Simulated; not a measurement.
**Stack of 2H-NbOSe under Sc2CS2 MXene, shifted by a third of the diagonal in a perpendicular field**

What dipole does a perpendicular field induce in the stack of 2H-NbOSe under Sc2CS2 MXene, shifted by a third of the diagonal? A positive field points along +c.

Main program and level: unnamed code; plane-wave DFT, PBEsol-D3(BJ), built-in PAW.

## (1) Set-up

The cell holds 8 atoms: 1 Se, 1 Nb, 1 O, 2 S, 2 Sc and 1 C. Its edges and angles: a = 3.218 Å, b = 3.218 Å, c = 55.226 Å, α = 90.0°, β = 90.0°, γ = 120.0°. Regions: layer 1: 2H-NbOSe, 3 atoms (1 Se, 1 Nb and 1 O); layer 2: Sc2CS2 MXene, 5 atoms (2 S, 2 Sc and 1 C). Vacuum lies along c.

Structure file:

```cif
data_structure
_symmetry_space_group_name_H-M 'P 1'
_symmetry_Int_Tables_number 1
_cell_length_a 3.2182
_cell_length_b 3.2182
_cell_length_c 55.2257
_cell_angle_alpha 90.000
_cell_angle_beta 90.000
_cell_angle_gamma 120.000
_cell_volume 495.32
loop_
_atom_site_label
_atom_site_type_symbol
_atom_site_fract_x
_atom_site_fract_y
_atom_site_fract_z
_atom_site_occupancy
Se1 Se 0.33333 0.66667 0.39022 1
Nb2 Nb 0.00000 0.00000 0.42567 1
O3 O 0.33333 0.66667 0.44561 1
S4 S 0.66667 0.33333 0.49903 1
Sc5 Sc 0.00000 0.00000 0.53136 1
C6 C 0.33333 0.66667 0.55441 1
Sc7 Sc 0.66667 0.33333 0.57746 1
S8 S 0.00000 0.00000 0.60978 1
```

## (2) Relaxing the slab

The starting cell is a guess, so the in-plane lattice and the atoms are relaxed first, with the slab cut off from its images along the normal.

The input, input.yaml:

```yaml
crystal:
  lattice:
    - [3.218156, 0.0, 0.0]
    - [-1.609078, 2.7870048493, 0.0]
    - [0.0, 0.0, 55.2256851504]
  atoms:
    - { symbol: Se, position: [0.3333333333, 0.6666666667, 0.3902169786] }
    - { symbol: Nb, position: [0.0, 0.0, 0.4256689779], spin: 1.0 }
    - { symbol: O, position: [0.3333333333, 0.6666666667, 0.4456130695] }
    - { symbol: S, position: [0.6666666667, 0.3333333333, 0.4990302429] }
    - { symbol: Sc, position: [0.0, 0.0, 0.5313571178] }
    - { symbol: C, position: [0.3333333333, 0.6666666667, 0.5544066322] }
    - { symbol: Sc, position: [0.6666666667, 0.3333333333, 0.5774561464] }
    - { symbol: S, position: [0.0, 0.0, 0.6097830214] }
  periodic: [true, true, false]
magnetization:
  spin_polarized: true
kpoints:
  mp_grid: { grid: [12, 12, 1] }
hamiltonian:
  xc: pbesol
  dispersion: d3bj
scf:
  occupations: { method: fermi_dirac, width: 0.05 }
  convergence: { dr2_threshold: 1.0e-09 }
relax:
  f_tol: 0.004
  max_steps: 90
  cell: {}
output:
  write_potential: true
  write_density: true
  volumetric_format: npy
```

Run with:

```
$ dft run input.yaml --threads 4 --pin off --max-ram 12288MiB --backend cpu --events-out ev --progress --plain --runs-dir out
```

Numbers of over 12 decimals in the logs are rounded to 6 here.

The program printed:

```text
Warning: relax.cell: scf.convergence.dr2_threshold = 1e-9 eV is looser than the 1.6341673563e-10 eV advised for a relaxation that steers and ends on the stress (1e-10 eV for each atom of the cell: 8, times the square of relax.cell.stress_2d_tol = 0.05 N/m over 22.1 Å (the atoms' height at the walk's start and 5 Å past either face), 2.260e-2 GPa, over a crystal's default 0.05). What an SCF threshold leaves in a stress goes as its square root, and in the free energy as the threshold itself, and one threshold admits the most on a small cell: [figures from the program's tests cut] Set scf.convergence.dr2_threshold to 1.6341673563e-10 eV or tighter. [rest of the remark cut]
Engine: dft, x86_64-unknown-linux-gnu
Pseudopotentials: kind: paw
Pseudopotential: Se, paw, valence charge 16, recommended cutoff 420 eV (normal), Se.paw
Pseudopotential: Nb, paw, valence charge 13, recommended cutoff 420 eV (normal), Nb.paw
Pseudopotential: O, paw, valence charge 6, recommended cutoff 420 eV (normal), O.paw
Pseudopotential: S, paw, valence charge 6, recommended cutoff 420 eV (normal), S.paw
Pseudopotential: Sc, paw, valence charge 11, recommended cutoff 420 eV (normal), Sc.paw
Pseudopotential: C, paw, valence charge 4, recommended cutoff 420 eV (normal), C.paw
Functional definition: PBEsol
  exchange = pbesol_x
  correlation = pbesol_c
Crystal: 8 atoms, lattice volume = 495.320 Å³
Basis set: ecut = 420 eV, 9845 PW (Γ), exchange–correlation on 48×48×750 points (8 copies of the dense FFT grid, shifted against one another)
Bands: 45, of which v1, the nominal top of the filled ones, is band 37 counted from 1 (36 counted from 0)
Symmetry: 6 space group operations
Space group: P3m1 (ITA 156), of the structure as read, at distance tolerance 7.9e-5 Å
Magnetic group: BNS 156.49 (UNI 1279), of the structure as read, at distance tolerance 7.9e-5 Å
k-points: 19 of 144 (time reversal used)
Non-local potential: Se, projectors of the file, l = 0: 2, l = 1: 2, l = 2: 3, l = 3: 1
Non-local potential: Nb, projectors of the file, l = 0: 3, l = 1: 2, l = 2: 2, l = 3: 1
Non-local potential: O, projectors of the file, l = 0: 2, l = 1: 2, l = 2: 1
Non-local potential: S, projectors of the file, l = 0: 2, l = 1: 2, l = 2: 2
Non-local potential: Sc, projectors of the file, l = 0: 3, l = 1: 2, l = 2: 3, l = 3: 1
Non-local potential: C, projectors of the file, l = 0: 2, l = 1: 2, l = 2: 1
PAW form: soft (Blöchl's): semilocal exchange-correlation on the pseudo side does not see the compensation charge
PAW frozen core: Se, regenerated for the run's functional, and the local potential with it (the file was generated under x = pbe(κ = 0.804, μ = 0.219515), c = pbe(β = 0.066725))
PAW frozen core: Nb, regenerated for the run's functional, and the local potential with it (the file was generated under x = pbe(κ = 0.804, μ = 0.219515), c = pbe(β = 0.066725))
PAW frozen core: O, regenerated for the run's functional, and the local potential with it (the file was generated under x = pbe(κ = 0.804, μ = 0.219515), c = pbe(β = 0.066725))
PAW frozen core: S, regenerated for the run's functional, and the local potential with it (the file was generated under x = pbe(κ = 0.804, μ = 0.219515), c = pbe(β = 0.066725))
PAW frozen core: Sc, regenerated for the run's functional, and the local potential with it (the file was generated under x = pbe(κ = 0.804, μ = 0.219515), c = pbe(β = 0.066725))
PAW frozen core: C, regenerated for the run's functional, and the local potential with it (the file was generated under x = pbe(κ = 0.804, μ = 0.219515), c = pbe(β = 0.066725))
PAW one-centre angular grid: Se, 590 points (default); XC on 64 Gauss nodes
PAW one-centre angular grid: Nb, 590 points (default); XC on 64 Gauss nodes
PAW one-centre angular grid: O, 110 points (default); XC on 64 Gauss nodes
PAW one-centre angular grid: S, 110 points (default); XC on 64 Gauss nodes
PAW one-centre angular grid: Sc, 590 points (default); XC on 64 Gauss nodes
PAW one-centre angular grid: C, 110 points (default); XC on 64 Gauss nodes
Starting moments: Σ|m| = 1 μB on 1 of 8 sites
Initial wavefunctions: pseudopotential atomic-orbital guess
Functional: x = pbesol(κ = 0.804, μ = 0.123457), c = pbesol(β = 0.046)
SCF iter   1: F=—  HF=-16733.011585 eV  |F-HF|=—  |Δ(HF+E_count)|=         —  Δρ=3.23e-2 (↑3.23e-2 ↓2.88e-2)  dr2=3.08e2  dr2_m=7.63e-2  M=0.374 μB ∫|m|=0.474 μB  β_m=0.30  ethr=3.10e-3  ⟨swp⟩=11.9  Hψ=10441  notcnv=0  defer=2
Mixer restart at iter 1: flushing history
preconditioner: auto → LDOS  [metal: Δε(μ)=0.036 eV  Ē_g=8.398 eV  σ=0.050 eV  W_gap=0.18  n_scr=34 (ndim 8)  ℏωp=10.4 eV  f_vac=0.710  D(μ)=4.47/eV (n_scr^D=22)]
spin=Collinear: LDOS preconditioning applied to the charge; magnetization (m = ρ↑ − ρ↓) channel mixes plain (no charge-response kernel on spin).
SCF iter   2: F=—  HF=-16729.062085 eV  |F-HF|=—  |Δ(HF+E_count)|=    3.95e0  Δρ=1.43e-2 (↑1.43e-2 ↓1.29e-2)  dr2=1.23e2  dr2_m=1.67e-2  M=0.554 μB ∫|m|=0.627 μB  β_m=0.42  ethr=3.10e-3  ⟨swp⟩=4.1  Hψ=4041  notcnv=0  defer=59
SCF iter   3: F=—  HF=-16727.590010 eV  |F-HF|=—  |Δ(HF+E_count)|=    1.47e0  Δρ=7.12e-3 (↑6.16e-3 ↓7.12e-3)  dr2=1.47e1  dr2_m=6.81e-3  M=0.617 μB ∫|m|=0.638 μB  β_m=0.51  ethr=3.10e-3  ⟨swp⟩=5.1  Hψ=4395  notcnv=0  defer=63
SCF iter   4: F=—  HF=-16727.326814 eV  |F-HF|=—  |Δ(HF+E_count)|=   2.63e-1  Δρ=2.71e-3 (↑2.04e-3 ↓2.71e-3)  dr2=7.27e-1  dr2_m=4.25e-3  M=0.704 μB ∫|m|=0.721 μB  β_m=0.53  ethr=3.10e-3  ⟨swp⟩=3.4  Hψ=2805  notcnv=0  defer=81
SCF iter   5: F=—  HF=-16727.316101 eV  |F-HF|=—  |Δ(HF+E_count)|=   1.07e-2  Δρ=1.29e-3 (↑1.05e-3 ↓1.29e-3)  dr2=5.31e-2  dr2_m=1.45e-3  M=0.723 μB ∫|m|=0.736 μB  β_m=0.59  ethr=9.96e-4  ⟨swp⟩=3.2  Hψ=2736  notcnv=0  defer=75
SCF iter   6: F=—  HF=-16727.322774 eV  |F-HF|=—  |Δ(HF+E_count)|=         —  Δρ=5.98e-4 (↑5.19e-4 ↓5.98e-4)  dr2=3.58e-2  dr2_m=6.58e-4  M=0.758 μB ∫|m|=0.768 μB  β_m=0.59  ethr=7.27e-5  ⟨swp⟩=2.9  Hψ=3505  notcnv=0  defer=79
SCF iter   7: F=—  HF=-16727.322523 eV  |F-HF|=—  |Δ(HF+E_count)|=   2.51e-4  Δρ=2.67e-4 (↑2.49e-4 ↓2.67e-4)  dr2=7.99e-3  dr2_m=1.50e-4  M=0.762 μB ∫|m|=0.773 μB  β_m=0.77  ethr=4.90e-5  ⟨swp⟩=1.6  Hψ=1946  notcnv=0  defer=77
SCF iter   8: F=—  HF=-16727.322687 eV  |F-HF|=—  |Δ(HF+E_count)|=         —  Δρ=6.29e-5 (↑6.29e-5 ↓6.27e-5)  dr2=1.65e-4  dr2_m=2.36e-6  M=0.763 μB ∫|m|=0.775 μB  β_m=0.77  ethr=1.09e-5  ⟨swp⟩=2.2  Hψ=2459  notcnv=0  defer=77
[...]
relax step   7: F+E_penalty+E_count = -16727.77247101 eV  Δ(F+E_penalty+E_count) = -3.342e-5 eV  max|allowed force component| = 1.123e-2 eV/Å  Δτ_max = 0.0088 Å  P = +0.029 N/m  Ω = 495.969 Å³  energy of the carried Pulay correction = -1.512e-4 eV  fix = [c, alpha, beta]  reactions: c +0.000 N/m  (10 SCF iters, accepted)
[...]
relax step   8: F+E_penalty+E_count = -16727.77249421 eV  Δ(F+E_penalty+E_count) = -2.320e-5 eV  max|allowed force component| = 1.618e-3 eV/Å  Δτ_max = 0.0039 Å  P = +0.002 N/m  Ω = 496.031 Å³  energy of the carried Pulay correction = -1.657e-4 eV  fix = [c, alpha, beta]  reactions: c +0.000 N/m  (7 SCF iters, accepted)
Initial wavefunctions: pseudopotential atomic-orbital guess (no wavefunctions were taken with the density)
iter 1 solved again at ethr=1.45e-6 eV; its pass at ethr=3.10e-3 eV (dr2=1.06e-3 eV) is discarded
SCF iter   1: F=—  HF=-16727.771741 eV  |F-HF|=—  |Δ(HF+E_count)|=         —  Δρ=1.90e-5 (↑1.90e-5 ↓1.88e-5)  dr2=4.06e-7  dr2_m=1.20e-9  M=0.571 μB ∫|m|=0.584 μB  β_m=0.65  ethr=1.45e-6  ⟨swp⟩=5.0  Hψ=16656  notcnv=0
eigensolver tolerance schedule: the retry pair's looser diagonalisation over-reported the residual by 2599.45 of it (diagonalisation noise at an unbounded share of the residual, at the tolerance the schedule requests for it); recorded, not acted on — ethr = c·dr2/N_el stays at c = 1.0e-1
preconditioner: auto → LDOS  [metal: Δε(μ)=0.006 eV  Ē_g=7.996 eV  σ=0.050 eV  W_gap=0.03  n_scr=30 (ndim 8)  ℏωp=10.4 eV  f_vac=0.727  D(μ)=4.83/eV (n_scr^D=22)]
spin=Collinear: LDOS preconditioning applied to the charge; magnetization (m = ρ↑ − ρ↓) channel mixes plain (no charge-response kernel on spin).
SCF iter   2: F=—  HF=-16727.772384 eV  |F-HF|=—  |Δ(HF+E_count)|=   6.43e-4  Δρ=6.85e-6 (↑6.85e-6 ↓6.77e-6)  dr2=1.26e-7  dr2_m=4.82e-10  M=0.571 μB ∫|m|=0.584 μB  β_m=0.47  ethr=5.56e-10  ⟨swp⟩=6.0  Hψ=6679  notcnv=0
SCF iter   3: F=—  HF=-16727.772491 eV  |F-HF|=—  |Δ(HF+E_count)|=   1.07e-4  Δρ=4.62e-6 (↑4.62e-6 ↓4.57e-6)  dr2=3.67e-8  dr2_m=1.35e-10  M=0.571 μB ∫|m|=0.584 μB  β_m=0.65  ethr=1.73e-10  ⟨swp⟩=3.0  Hψ=2717  notcnv=0
SCF iter   4: F=—  HF=-16727.772639 eV  |F-HF|=—  |Δ(HF+E_count)|=   1.48e-4  Δρ=1.28e-6 (↑1.28e-6 ↓1.26e-6)  dr2=3.72e-9  dr2_m=7.89e-11  M=0.571 μB ∫|m|=0.584 μB  β_m=0.68  ethr=5.02e-11  ⟨swp⟩=3.7  Hψ=3219  notcnv=0
SCF iter   5: F=—  HF=-16727.772668 eV  |F-HF|=—  |Δ(HF+E_count)|=   2.92e-5  Δρ=1.54e-7 (↑1.32e-7 ↓1.54e-7)  dr2=2.00e-9  dr2_m=3.12e-11  M=0.571 μB ∫|m|=0.584 μB  β_m=0.81  ethr=5.09e-12  ⟨swp⟩=3.7  Hψ=3655  notcnv=0
SCF iter   6: F=-16727.772669 eV  HF=-16727.772669 eV  |F-HF|=1.37e-8  |Δ(HF+E_count)|=   2.36e-7  Δρ=5.98e-8 (↑4.89e-8 ↓5.98e-8)  dr2=4.23e-10  dr2_m=5.21e-12  M=0.571 μB ∫|m|=0.584 μB  ethr=1.37e-12  ⟨swp⟩=14.2  Hψ=14188  notcnv=0
SCF 9 converged in 6 iterations: F = -16727.772669 eV  dr2 = 4.23e-10
relax step   9: F+E_penalty+E_count = -16727.77266861 eV  Δ(F+E_penalty+E_count) = -1.744e-4 eV  max|allowed force component| = 1.642e-3 eV/Å  Δτ_max = 0.0000 Å  P = +0.005 N/m  Ω = 496.031 Å³  fix = [c, alpha, beta]  reactions: c +0.000 N/m  stress off target by 5.48e-3 N/m on what of the cell is left free  SCF on the basis re-selected at this cell (its energy is not comparable with the rows above)  (6 SCF iters)
basis re-selected at this cell: Δ(F+E_penalty+E_count) = -1.744e-4 eV, ΔP = +0.003 N/m vs the last step (what re-selecting the basis moved, of the pressure what is left beyond the Pulay correction that the steps carried, after the strain that the cell walked since its last selection, with what the two solves' SCF thresholds leave and, on support functions, any second-order correction that the steps lacked; it is no m [...]
WARN: The output density's exchange-correlation potential varies sharply where the density is thin. Do not read a vacuum level from v_tot or v_xc, or from such a field of the output density. On a cell that repeats whose density bears no net charge and no dipole along the vacuum's axis use v_es (v_loc + v_h of the components); under efield.dipole_correction with no amplitude use v_es + v_field, which holds any externa [...]
SCF converged after 6 iterations
Magnetization: 0.5714 μB (36.7857 up, 36.2143 down)
Absolute magnetization: 0.5844 μB (∫|ρ↑−ρ↓|, with the PAW one-centre terms)
Spin contamination: 0.0544 ħ² per cell (⟨S²⟩ above its minimum at these occupations)
Per-site moments (μB) at R_I (Å): [(0.00235472, 1.072572), (0.184215, 0.855069), (0.084223, 0.855069), (0.010866, 1.044621), (0.0015465, 0.940110), (-0.00126162, 0.940110), (0.000343612, 0.941510), (0.00436244, 1.052833)]
Free energy (F): -16727.772669 eV
Harris-Foulkes:  -16727.772669 eV  (|F-HF|=1.37e-8)
Internal energy: -16727.731790 eV  (E = F + TS)
E sigma→0 (E₀):  -16727.752229 eV
Entropy (-TS):   -0.040878 eV (-5.110 meV/atom)
Fermi energy:    -6.031927 eV
--- Per-component energies (eV) ---
  E_band       = -1919.248531
  E_kinetic    = 1516.148398
  E_local      = -504264.751345  (includes V_loc(G=0)·N_el)
  E_nonlocal   = -174.778287
  E_hartree    = 251037.739043
  E_xc         = -800.480372
  E_vxc        = -899.490930  (∫ρ·V_xc dr)
  E_paw        = -8163.292803  (= ΣΔE_a)
  E_vpaw       = -171.856686  (= ΣTr[D̂ρ^β])
  E_aug_tail   = 0.001813  (compensation charges beyond the density's cutoff)
  E_ewald      = 244122.304154
  E_disp       = -2.257888  (pairwise vdW)
  E_core_change = 1.635496  (= ΣΔE_core)
  E_smearing   = -0.040878  (= −TS)
  E_closure    = -0.000000  (closes the sum)
  Σ components = -16727.772669   (vs F -16727.772669, Δ=0.00e0)
--- Forces (eV/Å), atoms counted from 1 ---
  atom   1  Se     0.00000000     0.00000000    -0.00051199
  atom   2  Nb    -0.00000000     0.00000000    -0.00014048
  atom   3  O     -0.00000000     0.00000000    -0.00028405
  atom   4  S     -0.00000000    -0.00000000     0.00006222
  atom   5  Sc    -0.00000000     0.00000000     0.00164200
  atom   6  C      0.00000000    -0.00000000    -0.00137273
  atom   7  Sc     0.00000000    -0.00000000     0.00052274
  atom   8  S      0.00000000     0.00000000     0.00008331
  max |Σ_I F_I| component: 1.03e-6 eV/Å
--- 2D stress c σ (N/m, compression-positive) ---
        0.005485      -0.000000       0.000000
       -0.000000       0.005485       0.000000
        0.000000       0.000000       0.000000
  P = ½ c Tr σ = 0.0055 N/m
--- Band table (eV; the first three rows and the last of 38) ---
  k-point 0 ↑: bands = [... 33 lower, -5.3808, -5.3808, -4.7669, -4.3340, -4.3340, -3.4220, -3.0300, -3.0300, ... 4 higher]
  k-point 1 ↑: bands = [... 33 lower, -5.6620, -5.4463, -4.9896, -4.9012, -4.5740, -3.3628, -3.3160, -2.9803, ... 4 higher]
  k-point 2 ↑: bands = [... 33 lower, -6.2582, -6.0154, -5.6377, -5.4203, -5.0027, -3.7287, -3.5746, -3.0849, ... 4 higher]
  k-point 18 ↓: bands = [... 33 lower, -7.6365, -7.4507, -7.3275, -6.8025, -6.1945, -4.2409, -2.7563, -2.3550, ... 4 higher]
  the weakly bound empty levels are not read free of the cell's end (no_gap_told)
--- Relaxed structure (8 steps of the walk, 8 accepted, 1 SCFs on fresh bases) ---
  F+E_penalty+E_count = -16727.77266861 eV   max|allowed force component| = 1.642e-3 eV/Å   (the final SCF, on the basis selected at the relaxed cell)
  cell:  # Å, volume = 496.0310 Å³
    - [3.220465, 0.0, 0]
    - [-1.610232, 2.789004, 0]
    - [0, 0, 55.2256851504]
  atoms:
    - { symbol: Se, position: [0.333333, 0.666667, 0.400373] }
    - { symbol: Nb, position: [8.4590731547716785e-19, -3.2381504885438823e-17, 0.433286] }
    - { symbol: O, position: [0.333333, 0.666667, 0.449880] }
    - { symbol: S, position: [0.666667, 0.333333, 0.494854] }
    - { symbol: Sc, position: [-3.2148210706941303e-17, -3.2381504885437856e-17, 0.525986] }
    - { symbol: C, position: [0.333333, 0.666667, 0.549850] }
    - { symbol: Sc, position: [0.666667, 0.333333, 0.573821] }
    - { symbol: S, position: [-2.9429483229610424e-17, -3.238150488543862e-17, 0.605482] }
```

The job ended after 2.2 min (4 threads of Intel Xeon 6975P-C (Granite Rapids), shared host; peak memory 1.5 GiB).

Relaxation path:

```
step  energy less that of the first step (eV)  largest force component (eV/Å)  volume (Å³)
   1                                   0.0000                          2.1841       495.32
   2                                  -0.3113                          1.6148       492.59
   3                                  -0.4036                          0.3382       487.45
   4                                  -0.4440                          0.1931       493.01
   5                                  -0.4494                          0.0658       494.53
   6                                  -0.4497                          0.0411       495.44
   7                                  -0.4497                          0.0112       495.97
   8                                  -0.4498                          0.0016       496.03
  9*                                  -0.4499                          0.0016       496.03
```

Relaxation steps marked * repeat the geometry before them on a plane-wave basis chosen anew for their cell, so energy and pressure can jump there.

The run keeps the 6 symmetry operations that it works with, so distortions that break them were not tested.

```
cell as run  before  after  change
      a (Å)   3.218  3.220  +0.1 %
      b (Å)   3.218  3.220  +0.1 %
```

The atoms that moved most (Å, along periodic axes as changes of fractional coordinates times the final cell, across vacuum about the mean position):

```
atom     dx     dy      dz  length
 Se1  0.000  0.000   0.561   0.561
 Nb2  0.000  0.000   0.421   0.421
 Sc5  0.000  0.000  -0.297   0.297
  C6  0.000  0.000  -0.252   0.252
  S8  0.000  0.000  -0.238   0.238
  O3  0.000  0.000   0.236   0.236
  S4  0.000  0.000  -0.231   0.231
 Sc7  0.000  0.000  -0.201   0.201
```

Final coordinates:

```cif
data_structure
_symmetry_space_group_name_H-M 'P 1'
_symmetry_Int_Tables_number 1
_cell_length_a 3.2205
_cell_length_b 3.2205
_cell_length_c 55.2257
_cell_angle_alpha 90.000
_cell_angle_beta 90.000
_cell_angle_gamma 120.000
_cell_volume 496.03
loop_
_atom_site_label
_atom_site_type_symbol
_atom_site_fract_x
_atom_site_fract_y
_atom_site_fract_z
_atom_site_occupancy
Se1 Se 0.33333 0.66667 0.40037 1
Nb2 Nb 0.00000 0.00000 0.43329 1
O3 O 0.33333 0.66667 0.44988 1
S4 S 0.66667 0.33333 0.49485 1
Sc5 Sc 0.00000 0.00000 0.52599 1
C6 C 0.33333 0.66667 0.54985 1
Sc7 Sc 0.66667 0.33333 0.57382 1
S8 S 0.00000 0.00000 0.60548 1
```

Numbers from this step:

```yaml
energy_at_zero_smearing: -16727.7522 eV
total_moment: 0.5714 μB
site_moments: 0.002355, 0.1842, 0.08422, 0.01087, 0.001546, -0.001262, 3.44e-4, 0.004362 μB
```

Site moment by atom:

```
atom  site moment (μB)
 Se1             0.002
 Nb2             0.184
  O3             0.084
  S4             0.011
 Sc5             0.002
  C6            -0.001
 Sc7             0.000
  S8             0.004
```

The lattice constant a goes from 3.218 to 3.220 Å.

(Continued in part 2 of 4.)

[Logs are printed without paths, hosts, clocks, repeated set-up lines and the standing remarks that a program may print on its own settings, such as how far it seeks lower states.]

[Hosts, paths, dates, database ids (printed as entryN), source tags and the programs' standing remarks are cut or masked in the printed files.]

[Maps of the electrostatic potential energy from the program leave out the sawtooth potential of an applied field or a dipole correction, so their vacuum need not be flat; planar profiles and work functions include it.]
